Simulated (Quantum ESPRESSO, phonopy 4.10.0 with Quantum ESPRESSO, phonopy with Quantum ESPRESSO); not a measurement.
# WS2, 1 layer: phonons by finite displacements, part 2 of 2

How does WS2, 1 layer vibrate?

Quantum ESPRESSO 7.5; DFT PBEsol+D3(BJ), plane waves, GBRV ultrasoft pseudopotentials (first level; the others are named where they enter).

So far. Step 4 (From forces to phonons, Quantum ESPRESSO PBEsol+D3(BJ) …): The lowest mode on the 3×3×1 mesh, acoustic ones at Γ apart, lies at 110 cm⁻¹.

## (7) Force constants by phonopy, Quantum ESPRESSO PBEsol+D2 (own cell) (continued)

Level of this step: DFT PBEsol+D2, plane waves, GBRV ultrasoft pseudopotentials (phonopy 4.10.0 with Quantum ESPRESSO).

The phonon density of states has structure finer than the step of the table below, so its rows give means over 20 cm⁻¹, whole bins alone (the curve runs from -10 to 464 cm⁻¹). Peaks (cm⁻¹: height): S 348.0: 0.130, 404.6: 0.0471; W 130.2: 0.0523, 163.0: 0.0357, 348.0: 0.0163.

Phonopy on the run's constants, 21x21x1 mesh, Gaussian sigma 3.4 cm-1. Table of phonon density of states by wavenumber; means over each step; values in 1/cm⁻¹/cell:

```csv
wavenumber (cm⁻¹),S,W
0,1.8e-4,5.3e-4
20,9.2e-4,0.00255
40,0.00163,0.00441
60,0.00222,0.00611
80,0.00303,0.00866
100,0.00423,0.0130
120,0.00744,0.0283
140,0.00632,0.0292
160,0.00404,0.0238
180,6.0e-4,0.00289
200,0,0
220,0,0
240,0,0
260,0,0
280,1.1e-4,0
300,0.0154,6.1e-5
320,0.0321,4.1e-4
340,0.0697,0.00738
360,0.0821,0.0118
380,0.0130,0.00336
400,0.0350,0.00465
420,0.0198,0.00222
440,0.00198,6.8e-4
```

Harmonic thermodynamic functions per atom, summed by phonopy over a mesh off the zone centre; melting is ignored. Thermodynamic functions:

```csv
T (K),F_vib (meV/atom),S (J/mol-atom/K),C_V (J/mol-atom/K)
0,51.9,0,0
50,51.55,1.982,3.63
100,49.48,6.154,9.112
200,38.25,15.44,17.6
300,18,23.34,21.12
400,-9.58,29.66,22.66
500,-43.07,34.81,23.44
600,-81.45,39.12,23.89
700,-124,42.83,24.16
800,-170.1,46.07,24.34
900,-219.3,48.94,24.46
1000,-271.4,51.52,24.55
```

The highest optical mode at Γ goes from 442.9 cm⁻¹ in the first level to 441.1 cm⁻¹, in a cell 1.1 % larger.

## (8) Side by side: Quantum ESPRESSO PBEsol+D3(BJ) GBRV ultrasoft 40 (own cell) and Quantum ESPRESSO PBEsol+D2 GBRV ultrasoft 40 (own cell)

Modes are matched by rank at each shared wavevector, so modes of unlike symmetry can be paired where their order differs.

Numbers from this step:

```yaml
root_mean_square_difference: 6.45 cm⁻¹
largest_difference: 15.42 cm⁻¹
root_mean_square_difference_on_the_path: 6.5 cm⁻¹
largest_difference_on_the_path: 15.6 cm⁻¹
```

The 12 of 24 modes that differ most. Frequencies side by side:

```csv
q (reciprocal lattice),mode,Quantum ESPRESSO PBEsol+D3(BJ) GBRV ultrasoft 40 (own cell) (cm⁻¹),Quantum ESPRESSO PBEsol+D2 GBRV ultrasoft 40 (own cell) (cm⁻¹)
0.3333 0 0,2,118.4,109.6
0.3333 0 0,3,168.1,154.4
0.3333 0 0,5,350.1,345.7
0.3333 0 0,6,352.9,347.7
0.3333 0 0,7,363.5,358.7
0.3333 0.3333 0,1,145.8,130.4
0.3333 0.3333 0,2,149.1,143.6
0.3333 0.3333 0,3,186.4,173.7
0.3333 0.3333 0,5,354.2,348.9
0.3333 0.3333 0,6,357.1,351.6
0.3333 0.3333 0,7,363.6,358.1
0.3333 0.3333 0,8,367.9,361.3
```

Lines: Quantum ESPRESSO PBEsol+D3(BJ) GBRV ultrasoft 40 (own cell). The phonon branches at the labelled points (cm⁻¹):

```csv
point,branch 1,branch 2,branch 3,branch 4,branch 5,branch 6,branch 7,branch 8,branch 9
Γ,0,0,0,298,298,359,359,419,443
halfway,79,97,145,312,338,354,359,402,416
M,136,143,181,327,346,350,372,375,406
halfway,145,145,180,339,347,351,370,372,401
K,146,149,186,343,354,357,364,368,396
halfway,93,113,154,319,344,355,358,392,413
Γ,0,0,0,298,298,359,359,419,443
```

The same for Quantum ESPRESSO PBEsol+D2 GBRV ultrasoft 40 (own cell):

```csv
point,branch 1,branch 2,branch 3,branch 4,branch 5,branch 6,branch 7,branch 8,branch 9
Γ,0,0,0,296,296,357,357,418,441
M,127,138,165,323,341,345,366,370,403
K,130,144,174,338,349,352,358,361,394
Γ,0,0,0,296,296,357,357,418,441
```

The first set of phonon branches as a text plot (rows in cm⁻¹):

```
    434 |******                                           *******
    415 |**********************                   ***************
    397 |         ****         *******************  ****
    378 |             ****************          ****
    360 |********************      ******************************
    341 |         ********************************  ****
    323 |      ***  *************                 ****  ****
    304 |***********                                  ***********
    286 |
    268 |
    249 |
    231 |
    212 |
    194 |                              *****
    175 |             *****************     ******
    157 |           **                 *****      ****
    138 |         **     *************************    **
    120 |        *    ***                       ******  **
    101 |      ** ******                          ******  **
     83 |    **  ***                                  ****
     65 |   *  ***                                      ******
     46 |    ****                                         ****
     28 | *****                                             ****
      9 |***                                                  ***
         Γ                   M           K                      Γ
```

Differences on the mesh leave out the acoustic modes at Γ and count each listed wavevector once.

The largest difference on the solved modes is 15.4 cm⁻¹, 3.5 % of the first level's highest frequency, between 146 and 130 cm⁻¹ as paired by rank.

## (9) The ladder

Results and cost are set side by side.

No LO-TO term in any row. Ladder, by row:

```csv
level,volume (Å³/atom),highest (cm⁻¹),mean (cm⁻¹),softest on the mesh (cm⁻¹),zero-point energy (eV/cell),CPU time (s),supercell
Quantum ESPRESSO PBEsol+D3(BJ) GBRV ultrasoft 40 (own cell),51.14,442.9,284.8,110.4,0.1588,12462,3x3x1
Quantum ESPRESSO PBEsol+D2 GBRV ultrasoft 40 (own cell),51.68,441.1,279.1,106.5,0.1557,12832,3x3x1
```

The highest mode spans 441.1 to 442.9 cm⁻¹ over the rows.

## (10) Outcome

```
space group after relaxation                                                     : P-6m2
highest optical zone-centre mode (no LO-TO term) (first level)                   : 442.9 cm⁻¹
lowest mode on the q mesh (acoustic ones at the zone centre apart) (first level) : 110.4 cm⁻¹
zero-point energy per atom (first level)                                         : 52.9 meV
heat capacity at 300 K (first level)                                             : 21.0 J/(mol atoms K)
highest frequency, Quantum ESPRESSO PBEsol+D3(BJ) GBRV ultrasoft 40 (own cell)   : 442.9 cm⁻¹
highest frequency, Quantum ESPRESSO PBEsol+D2 GBRV ultrasoft 40 (own cell)       : 441.1 cm⁻¹
```

What this shows: Each in its own relaxed cell, Quantum ESPRESSO PBEsol+D2 GBRV ultrasoft 40 misses Quantum ESPRESSO PBEsol+D3(BJ) GBRV ultrasoft 40 by 1.5 % of its highest frequency (root mean square). With Quantum ESPRESSO PBEsol+D3(BJ), WS2 is stable on the wavevectors solved, and its spectrum reaches 443 cm⁻¹. Where modes are paired by rank, a crossing of modes can hide larger changes than these shares show. These are harmonic frequencies at zero temperature: anharmonic shifts and linewidths and thermal expansion are left out. Spin-orbit coupling is left out, which can matter for the heavy elements here. The sheet is repeated along c with vacuum between and no cut of the Coulomb interaction; the bending branch near Γ is rough. The cell holds a single layer. Volumes include the vacuum, so their changes are changes of area.

Measured cost of this study's runs, whether or not they are used above (Quantum ESPRESSO, WS2), all on 8 threads of Arm Neoverse V1, shared host:

| run | level | atoms | k-mesh | supercell | wall time |
| --- | --- | --- | --- | --- | --- |
| relax cell and atoms | PBEsol+D3(BJ) | 3 | 9×9×1 | – | 97 s |
| forces on displaced supercells | PBEsol+D3(BJ) | 3 in the unit cell | 3×3×1 | 3×3×1 | 24 min |
| forces on displaced supercells | PBEsol+D2 | 3 in the unit cell | 3×3×1 | 3×3×1 | 25 min |

[Host names and launcher messages were left out of these logs when they were recorded.]

[Logs are printed without paths, hosts, clocks, repeated set-up lines and the standing remarks that a program may print on its own settings, such as how far it seeks lower states.]

[Hosts, paths, dates, database ids (printed as entryN), source tags and the programs' standing remarks are cut or masked in the printed files.]
